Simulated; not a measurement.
**Quasiparticle gap of GaP (zincblende (110) film, 3 layers)**

Aim: the quasiparticle gap of GaP (zincblende (110) film, 3 layers), starting from LDA.

Calculated with an electronic-structure code; LDA, then G0W0 on it, plane waves, PAW.

Report form: the programs' logs are mostly left out.

## 1. Set-up

The cell holds 6 atoms: 3 Ga and 3 P. Cell: a = 3.854 Å, b = 5.450 Å, c = 31.600 Å, α = 90.0°, β = 90.0°, γ = 90.0°. It derives from GaP. Vacuum lies along c.

The structure was relaxed with LDA (ions only). The runs that relaxed it are not among those shown. The default PAW set here is soft_2. Its files were made with PBE. The Coulomb interaction is cut off across the vacuum.

## 2. The LDA band structure

The cheap functional maps the bands first; the places of the edges decide which points the dearer methods must see.

This step: DFT, LDA, plane waves, PAW.

File input.yaml:

```yaml
crystal:
  lattice:
    - [3.8540855109, 0.0, 0.0]
    - [0.0, 5.4505, 0.0]
    - [0.0, 0.0, 31.6]
  atoms:
    - { symbol: Ga, position: [0.0, 0.0376950748, 0.4510098201] }
    - { symbol: P, position: [0.5, 0.2501788372, 0.433708697] }
    - { symbol: Ga, position: [0.5, 0.4601960473, 0.5] }
    - { symbol: P, position: [0.0, 0.7140561288, 0.5] }
    - { symbol: Ga, position: [0.0, 0.0376950748, 0.5489901799] }
    - { symbol: P, position: [0.5, 0.2501788372, 0.566291303] }
  periodic: [true, true, false]
kpoints:
  mp_grid: { grid: [6, 4, 1] }
  band_path:
    path: [[0, 0, 0], [0.5, 0, 0], [0.5, 0.5, 0], [0, 0.5, 0], [0, 0, 0]]
    npoints: 6
hamiltonian:
  xc: lda
scf:
  occupations: { method: fermi_dirac, width: 0.02 }
  n_extra_bands: 6
output:
  eigenvalues: true
  write_density: true
  write_potential: true
  elf: true
  volumetric_format: npy
```

Launch:

```
dft run input.yaml --threads 3 --pin off --max-ram 64512MiB --backend cuda --events-out ev --progress --plain --runs-dir out --devices 1 --max-vram 24GiB  # rebuilt from the run's record
```

Run time: 4.7 s. Hardware: 1 × NVIDIA H100 80GB HBM3 (shared by 3 runs) with 3 threads of AMD EPYC 7R13 (Zen 3), shared host; peak memory 1.2 GiB.

This step gave:

```
filled bands                    : 27
gap                             : 0.2889 eV
valence top at                  : Γ
conduction bottom at            : X
least direct gap                : 0.6325 eV
cell height                     : 31.60 Å
thickness between outer atoms   : 4.190 Å
ionisation potential (top face) : 5.636 eV
electron affinity (top face)    : 5.348 eV
```

The gap is indirect, with the least direct gap 0.34 eV higher.

The electronic bands at the labelled points (eV, zero at the top of the highest nominally filled band):

| point | band 24 | band 25 | band 26 | band 27 | band 28 | band 29 | band 30 | band 31 |
| --- | --- | --- | --- | --- | --- | --- | --- | --- |
| Γ | -0.88 | -0.71 | -0.70 | 0.00 | 1.68 | 1.75 | 2.95 | 3.21 |
| halfway | -2.09 | -1.88 | -0.81 | -0.47 | 1.48 | 2.97 | 3.28 | 3.54 |
| X | -1.88 | -1.50 | -1.33 | -0.34 | 0.29 | 2.06 | 3.27 | 3.29 |
| halfway | -2.28 | -1.76 | -0.81 | -0.32 | 0.75 | 2.63 | 2.72 | 3.28 |
| S | -2.35 | -1.99 | -0.53 | -0.29 | 1.07 | 2.96 | 3.33 | 3.62 |
| halfway | -1.39 | -1.17 | -1.01 | -0.37 | 1.73 | 3.12 | 3.27 | 4.18 |
| Y | -1.15 | -0.95 | -0.83 | -0.14 | 1.04 | 2.20 | 2.73 | 3.63 |
| halfway | -1.05 | -0.86 | -0.44 | -0.42 | 1.58 | 2.29 | 2.52 | 3.35 |
| Γ | -0.88 | -0.71 | -0.70 | 0.00 | 1.68 | 1.75 | 2.95 | 3.21 |

Valence density in the cb plane at fractional x = 0.000, with atoms of Ga and P within 0.2 Å of it. It is the smooth field of the valence electrons, not physical close to the nuclei.

Ten steps, logarithmic in the rise over the least value, from '0' (0 e/Å³) to '9' (36 e/Å³), each cell a mean:
```
00000000000000000000014542111135521000000000
00000000000000000000001111222211110000000000
00000000000000000000000012222211000000000000
00000000000000000000000012101210000000000000
00000000000000000000000011111210000000000000
00000000000000000000000001122110000000000000
00000000000000000000000000111000000000000000
00000000000000000000000000000000000000000000
00000000000000000000000000000000000000000000
00000000000000000000000000000000000000000000
00000000000000000000001100000001100000000000
00000000000000000000012321000013321000000000
00000000000000000000026862000148841000000000
00000000000000000000027973100159951000000000
```
Columns run along c (16.0 Å, from fractional 0.19 to 0.70 of the cell), rows up along b (5.5 Å). Atoms in or near the plane, at fractional coordinates: Ga at (0.45, 0.04), P at (0.50, 0.71), Ga at (0.55, 0.04).

Electrostatic potential energy in the cb plane at fractional x = 0.000, with atoms of Ga and P within 0.2 Å of it. With pseudopotentials it is smooth inside the atoms' cores, unlike the true potential.

Ten even steps from '0' (-29 eV) to '9' (0 eV), each cell a mean:
```
99999999999999999998730003677510015899999999
99999999999999999999864346534653357899999999
99999999999999999999988775000267888999999999
99999999999999999999999872000058999999999999
99999999999999999999999983000068999999999999
99999999999999999999999986201479999999999999
99999999999999999999999998767889999999999999
99999999999999999999999999888999999999999999
99999999999999999999999999999999999999999999
99999999999999999999998888999888899999999999
99999999999999999999987667888876678999999999
99999999999999999999851014788630037899999999
99999999999999999998610001687400004899999999
99999999999999999998610001687300003799999999
```
Columns run along c (16.0 Å, from fractional 0.19 to 0.70 of the cell; values clipped at the 3rd and 97th percentile), rows up along b (5.5 Å). Atoms in or near the plane, at fractional coordinates: Ga at (0.45, 0.04), P at (0.50, 0.71), Ga at (0.55, 0.04).

## 3. One-shot GW

Now the one-shot GW correction: screening in the RPA, then the self-energy of the levels asked for.

This step: G0W0 on LDA, plane waves, PAW.

input.yaml, the sections that differ from step 2:

```yaml
kpoints:
  mp_grid: { grid: [6, 4, 1] }
scf:
  occupations: { method: fixed }
  convergence: { dr2_threshold: 1.0e-10 }
gw:
  n_empty_bands: 700
  ecut_chi: 60.0
  qp_bands: [v2, c2]
  qp_kpoints: band_edges
  screening: { model: contour_deformation }
# crystal, hamiltonian: as in step 2
# output: removed
```

Wall time 59 s (1 × NVIDIA H100 80GB HBM3 (shared by 3 runs) with 3 threads); peak memory 4.4 GiB.

This step gave:

```yaml
bands_summed: 727
plane_waves_in_the_screening_matrix: 717
q_points_in_the_mesh: 24
g0w0_gap_on_the_mesh: 1.138 eV
k_of_the_valence_top: 0, 0, 0
k_of_the_conduction_bottom: -0.5, 0, 0
starting_gap_on_the_mesh: 0.2888 eV
z_at_the_valence_top: 0.7265
z_at_the_conduction_bottom: 0.7410
least_direct_g0w0_gap_on_the_computed_points: 1.614 eV
```

The gap on the mesh goes from 0.29 eV to 1.14 eV, a correction of +0.85 eV. Between the two edge states, bare exchange in place of the xc potential would open the gap by 5.22 eV, and correlation takes back 4.37 eV.

Limits: finite bands, cutoff and mesh; coarse mesh for a sheet; no spin-orbit coupling. v1 is the top filled band, c1 the lowest empty one. Levels before and after the correction, in eV, zero at the valence-band top of each column:

|  | conduction bottom | valence top |
| --- | --- | --- |
| Kohn-Sham | 0.29 | 0.00 |
| G0W0 | 1.14 | 0.00 |

|  | level | occupation | energy (eV) |
| --- | --- | --- | --- |
| Kohn-Sham | Γ v2 | 2 | -0.704 |
| Kohn-Sham | Γ v1 | 2 | 0.000 |
| Kohn-Sham | Γ c1 | 0 | 1.678 |
| Kohn-Sham | Γ c2 | 0 | 1.752 |
| Kohn-Sham | (-0.5 0 0) v2 | 2 | -1.331 |
| Kohn-Sham | (-0.5 0 0) v1 | 2 | -0.344 |
| Kohn-Sham | (-0.5 0 0) c1 | 0 | 0.289 |
| Kohn-Sham | (-0.5 0 0) c2 | 0 | 2.057 |
| G0W0 | Γ v2 | 2 | -0.697 |
| G0W0 | Γ v1 | 2 | 0.000 |
| G0W0 | Γ c1 | 0 | 2.625 |
| G0W0 | Γ c2 | 0 | 2.733 |
| G0W0 | (-0.5 0 0) v2 | 2 | -1.457 |
| G0W0 | (-0.5 0 0) v1 | 2 | -0.476 |
| G0W0 | (-0.5 0 0) c1 | 0 | 1.138 |
| G0W0 | (-0.5 0 0) c2 | 0 | 3.059 |

The parts of the quasiparticle energy at the two band edges (eV; QP = start + Σx + Σc − Vxc):

| run | edge | start | Σx | Σc | Vxc | Z | QP |
| --- | --- | --- | --- | --- | --- | --- | --- |
| G0W0 | valence top | -5.64 | -16.92 | 1.21 | -15.43 | 0.73 | -5.91 |
| G0W0 | conduction bottom | -5.35 | -7.00 | -3.16 | -10.73 | 0.74 | -4.78 |

## 4. What spin-orbit coupling does to the gap

Spin-orbit coupling can split or shift the edges; a non-collinear run measures by how much.

This step: DFT, LDA with spin-orbit coupling, plane waves, PAW.

input.yaml, the sections that differ from step 3:

```yaml
kpoints:
  mp_grid: { grid: [6, 4, 1] }
  band_path:
    path: [[0.0, 0.0, 0.0], [0.5, 0.0, 0.0], [0.5, 0.5, 0.0], [0.0, 0.5, 0.0]]
    npoints: 1
scf:
  occupations: { method: fermi_dirac, width: 0.02 }
  n_extra_bands: 12
magnetization:
  noncollinear: true
  spin_orbit: true
output:
  eigenvalues: true
# crystal, hamiltonian: as in step 3
# gw: removed
```

The job ended after 4.4 s (1 × NVIDIA H100 80GB HBM3 (shared by 3 runs) with 3 threads; peak memory 1.2 GiB).

Numbers from this step:

- gap: 0.2895 eV
- valence top at: Γ
- conduction bottom at: X
- least direct gap: 0.6333 eV
- cell height: 31.60 Å
- thickness between outer atoms: 4.190 Å
- ionisation potential (top face): 5.637 eV
- electron affinity (top face): 5.347 eV

The gap is that of LDA.

With spin-orbit coupling the LDA gap goes from 0.289 eV to 0.290 eV, a change of +0.001 eV, read at the same corners and edge points and on the mesh. Added to the G0W0 gap, 1.138 eV, it gives 1.139 eV.

## 5. What came out

```yaml
lda_gap: 0.29 eV, indirect
g0w0_gap_on_the_mesh: 1.14 eV, from k = Γ to k = (-0.500, 0.000, 0.000)
with_the_spin_orbit_change: 1.14 eV
gw_settings: 6×4×1 mesh, 700 empty bands, screening to 60 eV
known_limits: not at the basis limit; coarse mesh for a sheet
```

G0W0 changes the gap by +0.85 eV, from 0.29 eV to 1.14 eV on the mesh: the valence edge shifts by −0.28 eV and the conduction edge by +0.57 eV on the run's own scale; in a sheet such absolute shifts are far from their band limit. Z is 0.73 and 0.74 at the edges, as usual for well-defined quasiparticles. The GW step took 59 s, about 13 times the 4.7 s of the LDA step. Bands and cutoff are finite, so the gap is not at the basis limit. The miss can reach some tenths of an eV and take either sign; the mesh is an error of its own. In a film the band edges may be surface states, so its gap need not approach the bulk's. At these cutoffs the gaps of films stand short of the band limit, often by tenths of an eV, while the trend with thickness is less touched. The mesh in the plane is coarse for a sheet; gap and any exciton binding can still move on denser ones.

[Paths, hosts, dates, memory and timing lines, banners, echoed tables and standing remarks are left out of the program output.]

[Logs are printed without paths, hosts, clocks, repeated set-up lines and the standing remarks that a program may print on its own settings, such as how far it seeks lower states.]

[Runs of the session that timed out or met a known fault of the program may be left out.]

[Cells called generated may have been cut or substituted from an entry of the Crystallography Open Database or the Materials Project.]

[Hosts, paths, dates, database ids (printed as entryN), source tags and the programs' standing remarks are cut or masked in the printed files.]
